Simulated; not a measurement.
# Metal on semiconductor: Si/CaF2/NiSi2, part 4 of 5

Aim: where the metal's Fermi level sits in the semiconductor's gap in Si/CaF2/NiSi2, and what the stack passes. The semiconductor is Si diamond(111), undoped, with its far face capped by hydrogen, and the metal is NiSi2 fluorite(111), with CaF2 fluorite(111) between them (whole trilayers). After relaxation the nearest pair at the metal is Si–F at 3.74 Å, at a slant, too long for a bond. The common net has a side of 3.868 Å, which strains the semiconductor by +0.0 %, the layer between by -0.7 % and the metal by +0.7 %, against typed lattice constants near PBE's. The first steps treat the bulk crystals alone.

PBE DFT, plane waves, PAW files (the session's first sound run).

So far. Step 4 (Relaxing the interfaces): The largest force component on a free atom ends at 0.018 eV/Å. At one or more of this run's solves the program warned of density in the dipole ramp over its bound, where dipole, forces and levels can be off. Step 5 (The contact's transmission, atomic planes in the …): The semiconductor's channels close between -0.35 and +0.30 eV. In the worse lead the potential repeats within 9.7 meV, which the program lets pass.

### Step 6. T(E) from the semiconductor into the metal, atomic planes in the barrier 9, gap between the electrodes 14.02 Å

Level of this step: PBE DFT, plane waves, PAW files; ballistic transmission by layer matching between semi-infinite leads.

System of this step: Si/CaF2/NiSi2. The cell holds 56 atoms: 37 Si, 6 F, 3 Ca, 9 Ni and 1 H. Cell: a = 3.868 Å, b = 3.868 Å, c = 98.387 Å, α = 90.0°, β = 90.0°, γ = 120.0°. Regions: left electrode, 20 atoms (20 Si); barrier, 9 atoms (6 F and 3 Ca); right electrode, 26 atoms (17 Si and 9 Ni). Vacuum lies along c.

A thicker layer between them.

input.yaml reads:

```yaml
crystal:
  lattice:
    - [3.868, 0.0, 0.0]
    - [-1.934, 3.3497862618, 0.0]
    - [0.0, 0.0, 98.3871213186]
  atoms:
    - { symbol: Si, position: [0.66666667, 0.33333333, 0.1575409443] }
    - { symbol: Si, position: [0.0, 0.0, 0.165565455] }
    - { symbol: Si, position: [0.0, 0.0, 0.1896389869] }
    - { symbol: Si, position: [0.33333333, 0.66666667, 0.1976634975] }
    - { symbol: Si, position: [0.33333333, 0.66666667, 0.2217370295] }
    - { symbol: Si, position: [0.66666667, 0.33333333, 0.2297615401] }
    - { symbol: Si, position: [0.66666667, 0.33333333, 0.2538350721] }
    - { symbol: Si, position: [0.0, 0.0, 0.2618595827] }
    - { symbol: Si, position: [0.0, 0.0, 0.2859331147] }
    - { symbol: Si, position: [0.33333333, 0.66666667, 0.2939576253] }
    - { symbol: Si, position: [0.33333333, 0.66666667, 0.3180311573] }
    - { symbol: Si, position: [0.66666667, 0.33333333, 0.3260556679] }
    - { symbol: Si, position: [0.66666667, 0.33333333, 0.3501291999] }
    - { symbol: Si, position: [0.0, 0.0, 0.3581537105] }
    - { symbol: Si, position: [0.0, 0.0, 0.3822272425] }
    - { symbol: Si, position: [0.33333333, 0.66666667, 0.3902517531] }
    - { symbol: Si, position: [0.33333333, 0.66666667, 0.414325285] }
    - { symbol: Si, position: [0.66666667, 0.33333333, 0.4223497957] }
    - { symbol: Si, position: [0.66666667, 0.33333333, 0.4466075219] }
    - { symbol: Si, position: [0.0, 0.0, 0.4532146966] }
    - { symbol: F, position: [0.33333333, 0.66666667, 0.4836088692] }
    - { symbol: Ca, position: [0.66666667, 0.33333333, 0.4920090831] }
    - { symbol: F, position: [0.0, 0.0, 0.500215454] }
    - { symbol: F, position: [0.66666667, 0.33333333, 0.516198168] }
    - { symbol: Ca, position: [0.0, 0.0, 0.5244700668] }
    - { symbol: F, position: [0.33333333, 0.66666667, 0.5326959148] }
    - { symbol: F, position: [0.0, 0.0, 0.5486871623] }
    - { symbol: Ca, position: [0.33333333, 0.66666667, 0.5569253105] }
    - { symbol: F, position: [0.66666667, 0.33333333, 0.5652141168] }
    - { symbol: Si, position: [0.0, 0.0, 0.5957459167] }
    - { symbol: Ni, position: [0.33333333, 0.66666667, 0.6025822373] }
    - { symbol: Si, position: [0.66666667, 0.33333333, 0.6098547548] }
    - { symbol: Si, position: [0.33333333, 0.66666667, 0.6258230707] }
    - { symbol: Ni, position: [0.66666667, 0.33333333, 0.6338299821] }
    - { symbol: Si, position: [0.0, 0.0, 0.6418368935] }
    - { symbol: Si, position: [0.66666667, 0.33333333, 0.6578052094] }
    - { symbol: Ni, position: [0.0, 0.0, 0.6658121209] }
    - { symbol: Si, position: [0.33333333, 0.66666667, 0.6738190323] }
    - { symbol: Si, position: [0.0, 0.0, 0.6897873482] }
    - { symbol: Ni, position: [0.33333333, 0.66666667, 0.6977942597] }
    - { symbol: Si, position: [0.66666667, 0.33333333, 0.7058011711] }
    - { symbol: Si, position: [0.33333333, 0.66666667, 0.721769487] }
    - { symbol: Ni, position: [0.66666667, 0.33333333, 0.7297763984] }
    - { symbol: Si, position: [0.0, 0.0, 0.7377833099] }
    - { symbol: Si, position: [0.66666667, 0.33333333, 0.7537516258] }
    - { symbol: Ni, position: [0.0, 0.0, 0.7617585372] }
    - { symbol: Si, position: [0.33333333, 0.66666667, 0.7697654486] }
    - { symbol: Si, position: [0.0, 0.0, 0.7857337645] }
    - { symbol: Ni, position: [0.33333333, 0.66666667, 0.793740676] }
    - { symbol: Si, position: [0.66666667, 0.33333333, 0.8017475874] }
    - { symbol: Si, position: [0.33333333, 0.66666667, 0.8177159033] }
    - { symbol: Ni, position: [0.66666667, 0.33333333, 0.8257228148] }
    - { symbol: Si, position: [0.0, 0.0, 0.8337297262] }
    - { symbol: Si, position: [0.66666667, 0.33333333, 0.8496980421] }
    - { symbol: Ni, position: [0.0, 0.0, 0.8577049535] }
    - { symbol: H, position: [0.66666667, 0.33333333, 0.1422950465] }
kpoints:
  mp_grid: { grid: [8, 8, 1] }
scf:
  occupations: { method: fermi_dirac, width: 0.1 }
  max_iter: 150
hamiltonian:
  xc: pbe
efield:
  axis: 3
  dipole_correction: true
output:
  transmission:
    kmesh: [12, 12]
    e_range: [-2.5, 2.5]
    de: 0.05
    leads: [[8, 10], [41, 44]]
  dos: { projected: true, e_range: [-6, 5], de: 0.05 }
  write_potential: true
  write_density: true
  volumetric_format: npy
```

On the command line:

```sh
> dft run input.yaml --threads 8 --pin off --max-ram 24576MiB --backend cpu --events-out ev --progress --plain --runs-dir out
```

Numbers of over 12 decimals in the logs are rounded to 6 here.

What it wrote:

```text
[...]
Crystal: 56 atoms, lattice volume = 1274.799 Å³
Basis set: ecut = 420 eV, 25121 PW (Γ)
Bands: 248, of which v1, the nominal top of the filled ones, is band 192 counted from 1 (191 counted from 0)
Symmetry: 6 space group operations
[...]
k-points: 10 of 64 (time reversal used)
[...]
SCF iter   1: F=—  HF=-86423.360821 eV  |F-HF|=—  |Δ(HF+E_count)|=         —  Δρ=1.05e-2  dr2=7.45e1  ethr=1.77e-3  p=-0.023 e·Å  D=-3.21e-3 V/Å  ΔV_dip=0.32 eV  dr2_dipole=3.78e1  V_vac-E_F(+/−)=3.75/3.43 eV  ⟨swp⟩=8.6  Hψ=12774  notcnv=0  defer=113
[...]
SCF iter  17: F=-86423.078769 eV  HF=-86423.078768 eV  |F-HF|=6.20e-7  |Δ(HF+E_count)|=   1.32e-9  Δρ=1.94e-6  dr2=8.50e-8  ethr=2.61e-11  p=0.021 e·Å  D=2.98e-3 V/Å  ΔV_dip=-0.29 eV  dr2_dipole=3.41e-8  V_vac-E_F(+/−)=4.04/4.34 eV  ⟨swp⟩=16.9  Hψ=12293  notcnv=0
SCF 1 converged in 17 iterations: F = -86423.078769 eV  dr2 = 8.50e-8
[...]
transmission: 157 of 1501 steps passed
transmission: 305 of 1501 steps passed
[...]
transmission: 1501 of 1501 steps passed
[...]
SCF converged after 17 iterations
Free energy (F): -86423.078769 eV
[...]
Internal energy: -86422.721371 eV  (E = F + TS)
E sigma→0 (E₀):  -86422.900070 eV
Entropy (-TS):   -0.357397 eV (-6.382 meV/atom)
Fermi energy:    4.914964 eV
Dipole field:    D = 0.002883 V/Å  (p = 0.020311 e·Å, saw-weighted, corrected)
Work function:   Φ+ = 4.0471 eV   Φ− = 4.3307 eV
[...]
--- Band table (eV; the first three rows and the last of 10) ---
  k-point 0: bands = [... 188 lower, 5.6050, 5.6434, 5.8134, 6.0441, 6.0441, 6.0871, 6.0977, 6.1571, ... 52 higher]
  k-point 1: bands = [... 188 lower, 5.2491, 5.2873, 5.5135, 5.5925, 5.6046, 5.6483, 5.7940, 5.9824, ... 52 higher]
  k-point 2: bands = [... 188 lower, 4.5657, 4.6248, 4.8492, 4.8983, 5.0080, 5.0203, 5.1865, 5.3612, ... 52 higher]
  k-point 9: bands = [... 188 lower, 3.4232, 3.8400, 4.0083, 4.5693, 4.7048, 4.7364, 5.3157, 5.5906, ... 52 higher]
--- Transmission ---
  basis      : 121 plane waves across, 79 finite elements along
  points     : 19, standing for a mesh of 12 x 12
[...]
channels       : 0.000000e0 a spin
[...]
slowest decay  : 0.0823 /Å at (0.0000, 0.0000)
[...]
channels       : 1.076389e0 a spin
[...]
slowest decay  : 0.0388 /Å at (0.3333, 0.1667)
  junction   : crystal 0 to crystal 1, 29.71 to 70.23 Å
    transmission   : 0.000000e0 a spin
[...]
```

The job ended after 3.5 min (8 threads of Intel Xeon Platinum 8375C at 2.90GHz (Ice Lake), shared host; peak memory 11 GiB).

Numbers from this step:

| Property | Result |
| --- | --- |
| free energy | -86423.0788 eV |
| Fermi energy | 4.915 eV |
| potential step in the lower lead | 2.4 meV |
| dipole moment | 0.02031 e·Å |
| dipole field | 0.002883 V/Å |

One spin. Transmission, zone mean against energy, zero at the Fermi level:

```
energy (eV)  transmission, zone mean
      -2.50                   1.8e-7
      -2.35                   1.4e-7
      -2.25                   1.2e-7
      -2.10                   1.1e-7
      -1.95                   1.1e-7
      -1.80                   1.1e-7
      -1.70                   1.0e-7
      -1.55                   9.5e-8
      -1.40                   9.2e-8
      -1.30                   8.8e-8
      -1.15                   9.7e-8
      -1.00                   9.0e-8
      -0.90                   8.4e-8
      -0.75                   8.6e-8
      -0.60                   7.5e-8
      -0.45                   1.3e-8
      -0.35                  6.7e-15
      -0.20                        0
      -0.05                        0
       0.00                        0
       0.05                        0
       0.20                        0
       0.35                  3.1e-10
       0.45                   2.8e-9
       0.60                   5.1e-9
       0.75                   4.5e-9
       0.90                   4.9e-9
       1.00                   7.5e-9
       1.15                   1.2e-8
       1.30                   6.8e-8
       1.40                   1.3e-7
       1.55                   2.2e-7
       1.70                   3.3e-7
       1.80                   1.2e-7
       1.95                   8.8e-7
       2.10                   1.1e-5
       2.20                   1.0e-5
       2.25                   4.0e-6
       2.30                   1.0e-5
       2.35                   3.1e-6
       2.50                   8.9e-6
```

One spin. The open channels, zone mean by energy, zero at the Fermi level:

```csv
energy (eV),lower lead,upper lead
-2.50,1.59,1.76
-2.35,1.72,1.67
-2.25,1.63,1.76
-2.10,1.59,1.80
-1.95,1.42,1.84
-1.80,1.30,1.84
-1.70,1.30,1.92
-1.55,1.22,1.67
-1.40,0.938,1.51
-1.30,0.854,1.40
-1.15,0.646,1.40
-1.00,0.562,1.02
-0.90,0.354,1.02
-0.75,0.312,0.979
-0.60,0.146,0.854
-0.45,0.146,0.681
-0.35,0.0208,0.701
-0.20,0,0.993
-0.05,0,1.03
0.00,0,1.08
0.05,0,1.16
0.20,0,1.16
0.35,0.0417,1.41
0.45,0.125,1.37
0.60,0.208,1.59
0.75,0.333,1.76
0.90,0.583,1.92
1.00,0.667,2.01
1.15,0.861,2.01
1.30,1.03,1.67
1.40,1.28,1.59
1.55,1.40,1.07
1.70,1.82,0.694
1.80,1.99,0.562
1.95,2.15,0.993
2.10,2.15,2.53
2.25,2.38,2.95
2.35,1.99,2.92
2.50,1.78,2.92
```

Projected DOS an atom over height of the atomic layer and energy from the Fermi level. Layers: H Si Si Si Si Si Si Si Si Si Si Si Si Si Si Si Si Si Si Si Si F Ca F F Ca F F Ca F Si Ni Si Si Ni Si Si Ni Si Si Ni Si Si Ni Si Si Ni Si Si Ni Si Si Ni Si Si Ni; projections on atoms miss part of the total, and the computed bands can run out at the top of the range; a column is the mean of 4 neighbouring layers, the last of those left over.

Ten even steps from '_' (0.00 states/eV) to '@' (2.84 states/eV), each cell a mean:
```
____________________________
..........______....__....__
..........______............
::::::::::______............
..........______............
..::::::::______............
..::::::..______....__......
__......________............
________________............
______________..............
__________..______________..
__________________________::
__......______............--
..::::::::____......::....**
::::::::::____....::--::::==
::::::::::____==::::==::--++
..::::..::____==++++@@++++++
..::::::..##++**::::==::::==
::........--**==::::--::::::
__________--++------==----::
__________==%%....::::..::..
__________..==__..........__
```
Columns: height of the atomic layer (Å) from 16.1 to 82.8 (not evenly spaced); rows upwards: energy from the Fermi level (eV) from -6 to 5.

The semiconductor's channels close between -0.35 and +0.30 eV. In the worse lead the potential repeats within 9.7 meV, which the program lets pass.

### Step 7. T(E) from the semiconductor into the metal, atomic planes in the barrier 12, gap between the electrodes 17.22 Å

System of this step: Si/CaF2/NiSi2. The cell holds 59 atoms: 37 Si, 8 F, 4 Ca, 9 Ni and 1 H. Cell: a = 3.868 Å, b = 3.868 Å, c = 101.584 Å, α = 90.0°, β = 90.0°, γ = 120.0°. Regions: left electrode, 20 atoms (20 Si); barrier, 12 atoms (8 F and 4 Ca); right electrode, 26 atoms (17 Si and 9 Ni). Vacuum lies along c.

A thicker layer between them.

input.yaml reads:

```yaml
crystal:
  lattice:
    - [3.868, 0.0, 0.0]
    - [-1.934, 3.3497862618, 0.0]
    - [0.0, 0.0, 101.5836199462]
  atoms:
    - { symbol: Si, position: [0.66666667, 0.33333333, 0.1525836548] }
    - { symbol: Si, position: [0.0, 0.0, 0.1603556608] }
    - { symbol: Si, position: [0.0, 0.0, 0.1836716788] }
    - { symbol: Si, position: [0.33333333, 0.66666667, 0.1914436848] }
    - { symbol: Si, position: [0.33333333, 0.66666667, 0.2147597027] }
    - { symbol: Si, position: [0.66666667, 0.33333333, 0.2225317087] }
    - { symbol: Si, position: [0.66666667, 0.33333333, 0.2458477267] }
    - { symbol: Si, position: [0.0, 0.0, 0.2536197327] }
    - { symbol: Si, position: [0.0, 0.0, 0.2769357506] }
    - { symbol: Si, position: [0.33333333, 0.66666667, 0.2847077566] }
    - { symbol: Si, position: [0.33333333, 0.66666667, 0.3080237746] }
    - { symbol: Si, position: [0.66666667, 0.33333333, 0.3157957806] }
    - { symbol: Si, position: [0.66666667, 0.33333333, 0.3391117986] }
    - { symbol: Si, position: [0.0, 0.0, 0.3468838045] }
    - { symbol: Si, position: [0.0, 0.0, 0.3701998225] }
    - { symbol: Si, position: [0.33333333, 0.66666667, 0.3779718285] }
    - { symbol: Si, position: [0.33333333, 0.66666667, 0.4012878465] }
    - { symbol: Si, position: [0.66666667, 0.33333333, 0.4090598525] }
    - { symbol: Si, position: [0.66666667, 0.33333333, 0.4325542687] }
    - { symbol: Si, position: [0.0, 0.0, 0.4389535376] }
    - { symbol: F, position: [0.33333333, 0.66666667, 0.4683913067] }
    - { symbol: Ca, position: [0.66666667, 0.33333333, 0.4765271938] }
    - { symbol: F, position: [0.0, 0.0, 0.4844753375] }
    - { symbol: F, position: [0.66666667, 0.33333333, 0.4999551287] }
    - { symbol: Ca, position: [0.0, 0.0, 0.5079667384] }
    - { symbol: F, position: [0.33333333, 0.66666667, 0.5159337462] }
    - { symbol: F, position: [0.0, 0.0, 0.5314218024] }
    - { symbol: Ca, position: [0.33333333, 0.66666667, 0.5394334121] }
    - { symbol: F, position: [0.66666667, 0.33333333, 0.54740042] }
    - { symbol: F, position: [0.33333333, 0.66666667, 0.5628884762] }
    - { symbol: Ca, position: [0.66666667, 0.33333333, 0.5708673972] }
    - { symbol: F, position: [0.0, 0.0, 0.5788953824] }
    - { symbol: Si, position: [0.33333333, 0.66666667, 0.6084664481] }
    - { symbol: Ni, position: [0.66666667, 0.33333333, 0.6150876524] }
    - { symbol: Si, position: [0.0, 0.0, 0.6221313279] }
    - { symbol: Si, position: [0.66666667, 0.33333333, 0.637597174] }
    - { symbol: Ni, position: [0.0, 0.0, 0.6453521346] }
    - { symbol: Si, position: [0.33333333, 0.66666667, 0.6531070952] }
    - { symbol: Si, position: [0.0, 0.0, 0.6685729413] }
    - { symbol: Ni, position: [0.33333333, 0.66666667, 0.6763279018] }
    - { symbol: Si, position: [0.66666667, 0.33333333, 0.6840828624] }
    - { symbol: Si, position: [0.33333333, 0.66666667, 0.6995487085] }
    - { symbol: Ni, position: [0.66666667, 0.33333333, 0.7073036691] }
    - { symbol: Si, position: [0.0, 0.0, 0.7150586297] }
    - { symbol: Si, position: [0.66666667, 0.33333333, 0.7305244758] }
    - { symbol: Ni, position: [0.0, 0.0, 0.7382794363] }
    - { symbol: Si, position: [0.33333333, 0.66666667, 0.7460343969] }
    - { symbol: Si, position: [0.0, 0.0, 0.761500243] }
    - { symbol: Ni, position: [0.33333333, 0.66666667, 0.7692552036] }
    - { symbol: Si, position: [0.66666667, 0.33333333, 0.7770101642] }
    - { symbol: Si, position: [0.33333333, 0.66666667, 0.7924760103] }
    - { symbol: Ni, position: [0.66666667, 0.33333333, 0.8002309708] }
    - { symbol: Si, position: [0.0, 0.0, 0.8079859314] }
    - { symbol: Si, position: [0.66666667, 0.33333333, 0.8234517775] }
    - { symbol: Ni, position: [0.0, 0.0, 0.8312067381] }
    - { symbol: Si, position: [0.33333333, 0.66666667, 0.8389616987] }
    - { symbol: Si, position: [0.0, 0.0, 0.8544275448] }
    - { symbol: Ni, position: [0.33333333, 0.66666667, 0.8621825053] }
    - { symbol: H, position: [0.66666667, 0.33333333, 0.1378174947] }
kpoints:
  mp_grid: { grid: [8, 8, 1] }
scf:
  occupations: { method: fermi_dirac, width: 0.1 }
  max_iter: 150
hamiltonian:
  xc: pbe
efield:
  axis: 3
  dipole_correction: true
output:
  transmission:
    kmesh: [12, 12]
    e_range: [-2.5, 2.5]
    de: 0.05
    leads: [[8, 10], [44, 47]]
  dos: { projected: true, e_range: [-6, 5], de: 0.05 }
  write_potential: true
  write_density: true
  volumetric_format: npy
```

What it wrote:

```text
[...]
Crystal: 59 atoms, lattice volume = 1316.216 Å³
Basis set: ecut = 420 eV, 25959 PW (Γ)
Bands: 263, of which v1, the nominal top of the filled ones, is band 204 counted from 1 (203 counted from 0)
Symmetry: 6 space group operations
[...]
k-points: 10 of 64 (time reversal used)
[...]
points     : 19, standing for a mesh of 12 x 12
[...]
channels       : 0.000000e0 a spin
[...]
slowest decay  : 0.0822 /Å at (0.0000, 0.0000)
[...]
channels       : 1.076389e0 a spin
[...]
slowest decay  : 0.0388 /Å at (0.3333, 0.1667)
  junction   : crystal 0 to crystal 1, 29.71 to 73.42 Å
    transmission   : 0.000000e0 a spin
[...]
[key lines of the parts left out:]
SCF converged after 17 iterations
Free energy (F): -89862.887161 eV
Fermi energy:    4.974774 eV
Dipole field:    D = 0.002792 V/Å  (p = 0.020312 e·Å, saw-weighted, corrected)
Work function:   Φ+ = 4.0469 eV   Φ− = 4.3306 eV
```

Run time: 3.8 min. Hardware: 8 threads; peak memory 12 GiB; 28 min of CPU time.

One spin. Table of transmission, zone mean by energy, zero at the Fermi level:

```csv
energy (eV),"transmission, zone mean"
-2.400,3.6e-9
-2.200,2.6e-9
-2.000,2.2e-9
-1.800,2.2e-9
-1.600,2.0e-9
-1.400,1.8e-9
-1.200,1.8e-9
-1.000,1.8e-9
-0.800,1.8e-9
-0.600,1.7e-9
-0.400,2.5e-18
-0.200,0
0.000,0
0.200,0
0.400,2.3e-12
0.600,1.6e-11
0.800,1.6e-11
1.000,4.5e-11
1.200,8.1e-10
1.400,5.2e-9
1.600,1.2e-8
1.800,3.7e-9
2.000,1.9e-8
2.100,4.2e-7
2.200,4.3e-7
2.300,6.3e-7
2.400,3.0e-7
```

The semiconductor's channels close between -0.35 and +0.30 eV. In the worse lead the potential repeats within 9.7 meV, which the program lets pass.

### Step 8. The series together

Times are for 8 threads of Intel Xeon Platinum 8375C at 2.90GHz (Ice Lake), shared host. The runs compared:

| no. | gap between the electrodes (Å) | potential step in the lower lead (meV) | time | memory (GiB) |
| --- | --- | --- | --- | --- |
| 1 | 10.83 | 2.3 | 3.2 min | 10 |
| 2 | 14.02 | 2.4 | 3.5 min | 11 |
| 3 | 17.22 | 2.3 | 3.8 min | 12 |

The runs together. Transmission, zone mean against energy, zero at the Fermi level:

| energy (eV) | 10.83 | 14.02 | 17.22 |
| --- | --- | --- | --- |
| -2.50 | 5.4e-6 | 1.8e-7 | 4.5e-9 |
| -2.35 | 4.6e-6 | 1.4e-7 | 3.3e-9 |
| -2.15 | 4.2e-6 | 1.2e-7 | 2.5e-9 |
| -2.00 | 4.1e-6 | 1.1e-7 | 2.2e-9 |
| -1.80 | 4.5e-6 | 1.1e-7 | 2.2e-9 |
| -1.65 | 4.5e-6 | 9.9e-8 | 2.0e-9 |
| -1.45 | 4.3e-6 | 9.2e-8 | 1.8e-9 |
| -1.30 | 4.1e-6 | 8.8e-8 | 1.8e-9 |
| -1.10 | 5.1e-6 | 1.0e-7 | 1.9e-9 |
| -0.95 | 5.2e-6 | 1.0e-7 | 2.1e-9 |
| -0.80 | 4.2e-6 | 9.0e-8 | 1.8e-9 |
| -0.60 | 3.1e-6 | 7.5e-8 | 1.7e-9 |
| -0.45 | 6.4e-7 | 1.3e-8 | 2.5e-10 |
| -0.25 | 0 | 0 | 0 |
| -0.10 | 0 | 0 | 0 |
| 0.00 | 0 | 0 | 0 |
| 0.10 | 0 | 0 | 0 |
| 0.25 | 0 | 0 | 0 |
| 0.45 | 3.6e-7 | 2.8e-9 | 8.9e-12 |
| 0.60 | 4.1e-7 | 5.1e-9 | 1.6e-11 |
| 0.80 | 4.4e-7 | 4.2e-9 | 1.6e-11 |
| 0.95 | 6.4e-7 | 6.0e-9 | 2.9e-11 |
| 1.10 | 9.3e-7 | 8.9e-9 | 6.0e-11 |
| 1.30 | 2.6e-6 | 6.8e-8 | 2.6e-9 |
| 1.45 | 5.4e-6 | 1.6e-7 | 6.6e-9 |
| 1.65 | 8.6e-6 | 2.9e-7 | 1.4e-8 |
| 1.80 | 8.2e-6 | 1.2e-7 | 3.7e-9 |
| 2.00 | 2.2e-5 | 5.6e-7 | 1.9e-8 |
| 2.10 | 2.9e-4 | 1.1e-5 | 4.2e-7 |
| 2.15 | 1.9e-4 | 5.8e-6 | 2.3e-7 |
| 2.20 | 2.7e-4 | 1.0e-5 | 4.3e-7 |
| 2.30 | 1.9e-4 | 1.0e-5 | 6.3e-7 |
| 2.35 | 8.2e-5 | 3.1e-6 | 1.6e-7 |
| 2.50 | 2.1e-4 | 8.9e-6 | 5.1e-7 |

(Continued in part 5 of 5.)

[Logs are printed without paths, hosts, clocks, repeated set-up lines and the standing remarks that a program may print on its own settings, such as how far it seeks lower states.]

[Hosts, paths, dates, database ids (printed as entryN), source tags and the programs' standing remarks are cut or masked in the printed files.]
